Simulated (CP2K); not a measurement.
# Near-edge X-ray absorption of vinylketene by TDDFT, part 2 of 2

Where do the core excitations of vinylketene lie (O K edge), and which settings decide that?

CP2K 2026.2; core excitations of vinylketene by linear-response TDDFT with core-valence separation.

So far. Step 4 (GW2X correction, O K edge): Against PBEh(45%) in aug-cc-pVDZ, the leading line moves by +4.68 eV, to 532.91 eV. Step 5 (Another functional, O K edge): Against PBEh(45%) in aug-cc-pVDZ, the leading line moves by +2.28 eV, to 530.51 eV. The next line of O5 over the strength cut lies 3.74 eV higher, against 3.30.

### 6. GW2X on another functional, O K edge

Level of this step: core excitations by linear-response TDDFT with core-valence separation, all-electron GAPW, BHandHLYP, GW2X correction of the core level (CP2K).

Changed: functional from PBEh(45%) to BHandHLYP and GW2X switched on. The orbitals of the earlier run with this functional and basis are copied in, so most of the SCF is skipped.

Input file run.inp:

```
&GLOBAL
  PROJECT mol
  RUN_TYPE ENERGY
  PRINT_LEVEL LOW
  PREFERRED_DIAG_LIBRARY SCALAPACK
&END GLOBAL
&FORCE_EVAL
  &DFT
    BASIS_SET_FILE_NAME EMSL_BASIS_SETS
    POTENTIAL_FILE_NAME POTENTIAL
    AUTO_BASIS RI_XAS MEDIUM
    CHARGE 0
    &MGRID
      CUTOFF 300
      REL_CUTOFF 50
      NGRIDS 5
    &END MGRID
    &QS
      METHOD GAPW
    &END QS
    &POISSON
      PERIODIC NONE
      PSOLVER WAVELET
    &END POISSON
    &SCF
      SCF_GUESS RESTART
      EPS_SCF 1.0E-07
      MAX_SCF 60
    &END SCF
    &XC
      &XC_FUNCTIONAL
        &HYB_GGA_XC_BHANDHLYP
        &END HYB_GGA_XC_BHANDHLYP
      &END XC_FUNCTIONAL
      &HF
        FRACTION 0.5
        &MEMORY
          MAX_MEMORY 4800
        &END MEMORY
      &END HF
    &END XC
    &XAS_TDP
      &DONOR_STATES
        DEFINE_EXCITED BY_INDEX
        ATOM_LIST 5
        STATE_TYPES 1s
        N_SEARCH 5
        LOCALIZE
      &END DONOR_STATES
      TAMM_DANCOFF T
      N_EXCITED 30
      GRID O 150 200
      &KERNEL
        RI_REGION 3
        &XC_FUNCTIONAL
          &HYB_GGA_XC_BHANDHLYP
          &END HYB_GGA_XC_BHANDHLYP
        &END XC_FUNCTIONAL
        &EXACT_EXCHANGE
          FRACTION 0.5
        &END EXACT_EXCHANGE
      &END KERNEL
      &GW2X
      &END GW2X
    &END XAS_TDP
    &LOCALIZE
    &END LOCALIZE
  &END DFT
  &SUBSYS
    &CELL
      ABC 14 14 14
      PERIODIC NONE
    &END CELL
    &TOPOLOGY
      &CENTER_COORDINATES
      &END CENTER_COORDINATES
    &END TOPOLOGY
    &COORD
      C    -1.528381    0.444903   -0.470509
      C    -0.433969    0.241210    0.285458
      C     0.807439   -0.349869   -0.193651
      C     1.868905   -0.546014    0.577994
      O     2.808459   -0.721712    1.262964
      H    -1.559664    0.173379   -1.526231
      H    -2.422987    0.890417   -0.040248
      H    -0.454224    0.530342    1.338267
      H     0.914423   -0.662655   -1.234044
    &END COORD
    &KIND C
      BASIS_SET aug-cc-pVDZ
      POTENTIAL ALL
    &END KIND
    &KIND O
      BASIS_SET aug-cc-pVDZ
      POTENTIAL ALL
    &END KIND
    &KIND H
      BASIS_SET aug-cc-pVDZ
      POTENTIAL ALL
    &END KIND
  &END SUBSYS
&END FORCE_EVAL
```

Started as:

```console
$ OMP_NUM_THREADS=2 cp2k.psmp -i run.inp -o run.out
```

Numbers of over 12 decimals in the logs are rounded to 6 here.

Log:

```text
 [... SCF ...]
 Total energy:                                              -229.888974
 [...]
  # Start of calculations for donor state of type 1s for atom   5 of kind O
    The following localized MO(s) have been associated with the donor state(s)
    based on the overlap with the components of a minimal STO basis:
                                             Spin   MO index     overlap(sum)
                                                1          1          0.99658
[...]
4                        0.000254
      Final GW2X shift for this donor MO (eV):   1.403508
    Calculations done:
    First singlet XAS excitation energy (eV):                531.916010
    Ionization potentials for XPS (GW2X):                    539.640954
  !===========================================================================!
  !     End of TDDFPT driven X-rays absorption spectroscopy calculations      !
  !===========================================================================!
 ENERGY| Total FORCE_EVAL ( QS ) energy [hartree]           -228.624523
```

Elapsed: 18 s, on 2 threads of Arm Neoverse V1, shared host; peak memory 1.7 GiB; 30 s of CPU time.

The closing ENERGY line (-228.625 Ha) differs from the SCF total energy (-229.889 Ha); it is printed after the GW2X step and isn't used here.

Against PBEh(45%) in aug-cc-pVDZ, the leading line moves by +3.69 eV, to 531.92 eV. The next line of O5 over the strength cut lies 3.74 eV higher, against 3.30.

```csv
atom,GW2X shift (eV),core ionisation energy (eV),leading line (eV),term value (eV)
O5,1.40,539.64,531.92,7.72
```

### 7. Another basis, O K edge

Changed: basis from aug-cc-pVDZ to aug-pc-1.

Input file run.inp:

```
&GLOBAL
  PROJECT mol
  RUN_TYPE ENERGY
  PRINT_LEVEL LOW
  PREFERRED_DIAG_LIBRARY SCALAPACK
&END GLOBAL
&FORCE_EVAL
  &DFT
    BASIS_SET_FILE_NAME EMSL_BASIS_SETS
    POTENTIAL_FILE_NAME POTENTIAL
    AUTO_BASIS RI_XAS MEDIUM
    CHARGE 0
    &MGRID
      CUTOFF 300
      REL_CUTOFF 50
      NGRIDS 5
    &END MGRID
    &QS
      METHOD GAPW
    &END QS
    &POISSON
      PERIODIC NONE
      PSOLVER WAVELET
    &END POISSON
    &SCF
      SCF_GUESS ATOMIC
      EPS_SCF 1.0E-07
      MAX_SCF 60
    &END SCF
    &XC
      &XC_FUNCTIONAL
        &HYB_GGA_XC_PBEH
          _BETA 0.45
        &END HYB_GGA_XC_PBEH
      &END XC_FUNCTIONAL
      &HF
        FRACTION 0.45
        &MEMORY
          MAX_MEMORY 4800
        &END MEMORY
      &END HF
    &END XC
    &XAS_TDP
      &DONOR_STATES
        DEFINE_EXCITED BY_INDEX
        ATOM_LIST 5
        STATE_TYPES 1s
        N_SEARCH 5
        LOCALIZE
      &END DONOR_STATES
      TAMM_DANCOFF T
      N_EXCITED 30
      GRID O 150 200
      &KERNEL
        RI_REGION 3
        &XC_FUNCTIONAL
          &HYB_GGA_XC_PBEH
            _BETA 0.45
          &END HYB_GGA_XC_PBEH
        &END XC_FUNCTIONAL
        &EXACT_EXCHANGE
          FRACTION 0.45
        &END EXACT_EXCHANGE
      &END KERNEL
    &END XAS_TDP
    &LOCALIZE
    &END LOCALIZE
  &END DFT
  &SUBSYS
    &CELL
      ABC 14 14 14
      PERIODIC NONE
    &END CELL
    &TOPOLOGY
      &CENTER_COORDINATES
      &END CENTER_COORDINATES
    &END TOPOLOGY
    &COORD
      C    -1.528381    0.444903   -0.470509
      C    -0.433969    0.241210    0.285458
      C     0.807439   -0.349869   -0.193651
      C     1.868905   -0.546014    0.577994
      O     2.808459   -0.721712    1.262964
      H    -1.559664    0.173379   -1.526231
      H    -2.422987    0.890417   -0.040248
      H    -0.454224    0.530342    1.338267
      H     0.914423   -0.662655   -1.234044
    &END COORD
    &KIND C
      BASIS_SET aug-pc-1
      POTENTIAL ALL
    &END KIND
    &KIND O
      BASIS_SET aug-pc-1
      POTENTIAL ALL
    &END KIND
    &KIND H
      BASIS_SET aug-pc-1
      POTENTIAL ALL
    &END KIND
  &END SUBSYS
&END FORCE_EVAL
```

Log:

```text
 [... SCF ...]
 Total energy:                                              -229.702163
 [...]
  # Start of calculations for donor state of type 1s for atom   5 of kind O
    The following localized MO(s) have been associated with the donor state(s)
    based on the overlap with the components of a minimal STO basis:
                                             Spin   MO index     overlap(sum)
                                                1          1          0.99457
    The next best overlap for spin 1 is 0.00000 for MO with index    1
    Mulliken population analysis retricted to the associated MO(s) yields:
                                                  Spin  MO index     charge
                                                     1         1      0.995
    Calculations done:
    First singlet XAS excitation energy (eV):                527.660595
  !===========================================================================!
  !     End of TDDFPT driven X-rays absorption spectroscopy calculations      !
  !===========================================================================!
 ENERGY| Total FORCE_EVAL ( QS ) energy [hartree]           -229.702163
```

The job ended after 70 s (2 threads; peak memory 1.8 GiB; 1.9 min of CPU time).

Against PBEh(45%) in aug-cc-pVDZ, the leading line moves by -0.57 eV, to 527.66 eV.

```csv
atom,energy (eV),states,"strength, one atom"
O5 (bonded to C),527.66,1,0.0439
,530.99,1,0.0256
,532.47,1,0.0022
,534.21,1,0.0018
```

### 8. Full TDDFT, O K edge

Changed: the Tamm–Dancoff approximation dropped. The orbitals of the earlier run with this functional and basis are copied in, so most of the SCF is skipped.

Input file run.inp:

```
&GLOBAL
  PROJECT mol
  RUN_TYPE ENERGY
  PRINT_LEVEL LOW
  PREFERRED_DIAG_LIBRARY SCALAPACK
&END GLOBAL
&FORCE_EVAL
  &DFT
    BASIS_SET_FILE_NAME EMSL_BASIS_SETS
    POTENTIAL_FILE_NAME POTENTIAL
    AUTO_BASIS RI_XAS MEDIUM
    CHARGE 0
    &MGRID
      CUTOFF 300
      REL_CUTOFF 50
      NGRIDS 5
    &END MGRID
    &QS
      METHOD GAPW
    &END QS
    &POISSON
      PERIODIC NONE
      PSOLVER WAVELET
    &END POISSON
    &SCF
      SCF_GUESS RESTART
      EPS_SCF 1.0E-07
      MAX_SCF 60
    &END SCF
    &XC
      &XC_FUNCTIONAL
        &HYB_GGA_XC_PBEH
          _BETA 0.45
        &END HYB_GGA_XC_PBEH
      &END XC_FUNCTIONAL
      &HF
        FRACTION 0.45
        &MEMORY
          MAX_MEMORY 4800
        &END MEMORY
      &END HF
    &END XC
    &XAS_TDP
      &DONOR_STATES
        DEFINE_EXCITED BY_INDEX
        ATOM_LIST 5
        STATE_TYPES 1s
        N_SEARCH 5
        LOCALIZE
      &END DONOR_STATES
      TAMM_DANCOFF F
      N_EXCITED 30
      GRID O 150 200
      &KERNEL
        RI_REGION 3
        &XC_FUNCTIONAL
          &HYB_GGA_XC_PBEH
            _BETA 0.45
          &END HYB_GGA_XC_PBEH
        &END XC_FUNCTIONAL
        &EXACT_EXCHANGE
          FRACTION 0.45
        &END EXACT_EXCHANGE
      &END KERNEL
    &END XAS_TDP
    &LOCALIZE
    &END LOCALIZE
  &END DFT
  &SUBSYS
    &CELL
      ABC 14 14 14
      PERIODIC NONE
    &END CELL
    &TOPOLOGY
      &CENTER_COORDINATES
      &END CENTER_COORDINATES
    &END TOPOLOGY
    &COORD
      C    -1.528381    0.444903   -0.470509
      C    -0.433969    0.241210    0.285458
      C     0.807439   -0.349869   -0.193651
      C     1.868905   -0.546014    0.577994
      O     2.808459   -0.721712    1.262964
      H    -1.559664    0.173379   -1.526231
      H    -2.422987    0.890417   -0.040248
      H    -0.454224    0.530342    1.338267
      H     0.914423   -0.662655   -1.234044
    &END COORD
    &KIND C
      BASIS_SET aug-cc-pVDZ
      POTENTIAL ALL
    &END KIND
    &KIND O
      BASIS_SET aug-cc-pVDZ
      POTENTIAL ALL
    &END KIND
    &KIND H
      BASIS_SET aug-cc-pVDZ
      POTENTIAL ALL
    &END KIND
  &END SUBSYS
&END FORCE_EVAL
```

Log:

```text
 [... SCF ...]
 Total energy:                                              -229.769320
 [...]
  # Start of calculations for donor state of type 1s for atom   5 of kind O
    The following localized MO(s) have been associated with the donor state(s)
    based on the overlap with the components of a minimal STO basis:
                                             Spin   MO index     overlap(sum)
                                                1          1          0.99655
    The next best overlap for spin 1 is 0.00000 for MO with index    1
    Mulliken population analysis retricted to the associated MO(s) yields:
                                                  Spin  MO index     charge
                                                     1         1      0.997
    Calculations done:
    First singlet XAS excitation energy (eV):                528.224341
  !===========================================================================!
  !     End of TDDFPT driven X-rays absorption spectroscopy calculations      !
  !===========================================================================!
 ENERGY| Total FORCE_EVAL ( QS ) energy [hartree]           -229.769320
```

Elapsed: 16 s, on 2 threads; peak memory 1.7 GiB; 27 s of CPU time.

Against PBEh(45%) in aug-cc-pVDZ, the leading line moves by -0.01 eV, to 528.22 eV.

### 9. Another input, O K edge

In this try the input is made faulty on purpose, to show what that does.

Input file run.inp:

```
&GLOBAL
  PROJECT mol
  RUN_TYPE ENERGY
  PRINT_LEVEL LOW
  PREFERRED_DIAG_LIBRARY SCALAPACK
&END GLOBAL
&FORCE_EVAL
  &DFT
    BASIS_SET_FILE_NAME EMSL_BASIS_SETS
    POTENTIAL_FILE_NAME POTENTIAL
    AUTO_BASIS RI_XAS MEDIUM
    CHARGE 0
    &MGRID
      CUTOFF 300
      REL_CUTOFF 50
      NGRIDS 5
    &END MGRID
    &QS
      METHOD GAPW
    &END QS
    &POISSON
      PERIODIC NONE
      PSOLVER WAVELET
    &END POISSON
    &SCF
      SCF_GUESS ATOMIC
      EPS_SCF 1.0E-07
      MAX_SCF 3
    &END SCF
    &XC
      &XC_FUNCTIONAL
        &HYB_GGA_XC_PBEH
          _BETA 0.45
        &END HYB_GGA_XC_PBEH
      &END XC_FUNCTIONAL
      &HF
        FRACTION 0.45
        &MEMORY
          MAX_MEMORY 4800
        &END MEMORY
      &END HF
    &END XC
    &XAS_TDP
      &DONOR_STATES
        DEFINE_EXCITED BY_INDEX
        ATOM_LIST 5
        STATE_TYPES 1s
        N_SEARCH 5
        LOCALIZE
      &END DONOR_STATES
      TAMM_DANCOFF T
      N_EXCITED 30
      GRID O 150 200
      &KERNEL
        RI_REGION 3
        &XC_FUNCTIONAL
          &HYB_GGA_XC_PBEH
            _BETA 0.45
          &END HYB_GGA_XC_PBEH
        &END XC_FUNCTIONAL
        &EXACT_EXCHANGE
          FRACTION 0.45
        &END EXACT_EXCHANGE
      &END KERNEL
    &END XAS_TDP
    &LOCALIZE
    &END LOCALIZE
  &END DFT
  &SUBSYS
    &CELL
      ABC 14 14 14
      PERIODIC NONE
    &END CELL
    &TOPOLOGY
      &CENTER_COORDINATES
      &END CENTER_COORDINATES
    &END TOPOLOGY
    &COORD
      C    -1.528381    0.444903   -0.470509
      C    -0.433969    0.241210    0.285458
      C     0.807439   -0.349869   -0.193651
      C     1.868905   -0.546014    0.577994
      O     2.808459   -0.721712    1.262964
      H    -1.559664    0.173379   -1.526231
      H    -2.422987    0.890417   -0.040248
      H    -0.454224    0.530342    1.338267
      H     0.914423   -0.662655   -1.234044
    &END COORD
    &KIND C
      BASIS_SET aug-cc-pVDZ
      POTENTIAL ALL
    &END KIND
    &KIND O
      BASIS_SET aug-cc-pVDZ
      POTENTIAL ALL
    &END KIND
    &KIND H
      BASIS_SET aug-cc-pVDZ
      POTENTIAL ALL
    &END KIND
  &END SUBSYS
&END FORCE_EVAL
```

Log:

```text
[banner, memory and clock lines left out]
 [... set-up lines ...]
 [... banner ...]
 TOTAL NUMBERS AND MAXIMUM NUMBERS
  Total number of            - Atomic kinds:                                   3
                             - Atoms:                                          9
                             - Shell sets:                                    60
                             - Shells:                                        65
                             - Primitive Cartesian functions:                113
                             - Cartesian basis functions:                    161
                             - Spherical basis functions:                    151
  Maximum angular momentum of the orbital basis functions:                     2
 SCF PARAMETERS         Density guess:                                    ATOMIC
                        max_scf:                                               3
                        max_scf_history:                                       0
                        max_diis:                                              4
                        eps_scf:                                        1.00E-07
                        eps_scf_history:                                0.00E+00
                        eps_diis:                                       1.00E-01
                        eps_eigval:                                     1.00E-05
                        level_shift [a.u.]:                             0.000000
                        Mixing method:                           DIRECT_P_MIXING
                        No outer SCF
 Extrapolation method: initial_guess
 Number of electrons:                                                         36
 Number of occupied orbitals:                                                 18
 Number of molecular orbitals:                                                18
 Number of orbital functions:                                                151
 Number of independent orbital functions:                                    151
 SCF WAVEFUNCTION OPTIMIZATION
  Step     Update method      Time    Convergence         Total energy    Change
     1 P_Mix/Diag. 0.40E+00    9.9     0.94178492      -230.9466966685 -2.31E+02
     2 P_Mix/Diag. 0.40E+00    3.2     0.64983590      -230.3115614679  6.35E-01
     3 P_Mix/Diag. 0.40E+00    3.3     0.40757058      -230.0327552708  2.79E-01
  Leaving inner SCF loop after reaching     3 steps.
  Electronic density on regular grids:        -26.7527860146        9.2472139854
  Core density on regular grids:               36.0000000000       -0.0000000000
  Hard and soft densities (Lebedev):         -201.1192550330     -191.8720407009
  Total Rho_soft + Rho1_hard - Rho1_soft      -36.0000003467
  Total charge density (r-space):              -0.0000003467
  Total Rho_soft + Rho0_soft (g-space):        -0.0000004081
  Overlap energy of the core charge distribution:               1.71506e-05
  Self energy of the core charge distribution:               -195.003003
  Core Hamiltonian energy:                                    -34.960939
  Hartree energy:                                              71.534367
  Exchange-correlation energy:                                 -7.124934
  Hartree-Fock Exchange energy:                               -13.501770
  GAPW| Exc from hard and soft atomic rho1:                   -10.574929
  GAPW| local Eh = 1 center integrals:                        -40.401565
  Total energy:                                              -230.032755
 *******************************************************************************
 *   ___                                                                       *
 *  /   \                                                                      *
 * [ABORT]                                                                     *
 *  \___/     SCF run NOT converged. To continue the calculation regardless,   *
 *    |             please set the keyword IGNORE_CONVERGENCE_FAILURE.         *
 *  O/|                                                                        *
 * /| |                                                                        *
 * / \                                                            qs_scf.F:702 *
 *******************************************************************************
```

The job ended after 19 s (2 threads; peak memory 1.7 GiB).

The run stopped without converging, so none of its numbers is a property of the system.

The fault put into the input: the SCF is cut at three steps.

### 10. The O K edge level by level

```csv
level,exact exchange (%),O5 (eV)
PBEh(45%),45,528.23
BHandHLYP,50,530.51
PBEh(45%) + GW2X,45,532.91
BHandHLYP + GW2X,50,531.92
```

Leading lines.

### 11. Outcome

| Item | Value |
| --- | --- |
| O 1s ionisation energy, PBEh(45%) + GW2X | O5 539.89 eV |
| O K edge, leading lines, PBEh(45%) + GW2X | O5 532.91 eV |

**Reading.** With GW2X the ionisation energy of O5 follows the functional less (539.89 and 539.64 eV) than the term value does (6.98 and 7.72 eV). At the O K edge the leading line of O5 moves from 528.2 eV (PBEh(45%)) to 530.5 eV (BHandHLYP); with GW2X it lies at 532.9 eV (PBEh(45%)) and 531.9 eV (BHandHLYP). Lines are vertical, at one geometry, with no vibrational structure. GW2X ionisation energies and lines can be off by 1 to 2 eV either way, and a good line position may hide errors that cancel. These values hold no scalar relativity, about 0.4 eV for O 1s. Rydberg lines, and the discretised continuum above threshold, depend on the basis and the box.

[Banner, clock and machine lines of the logs are left out without a mark of their own.]

[Logs are printed without paths, hosts, clocks, repeated set-up lines and the standing remarks that a program may print on its own settings, such as how far it seeks lower states.]

[Hosts, paths, dates, database ids (printed as entryN), source tags and the programs' standing remarks are cut or masked in the printed files.]
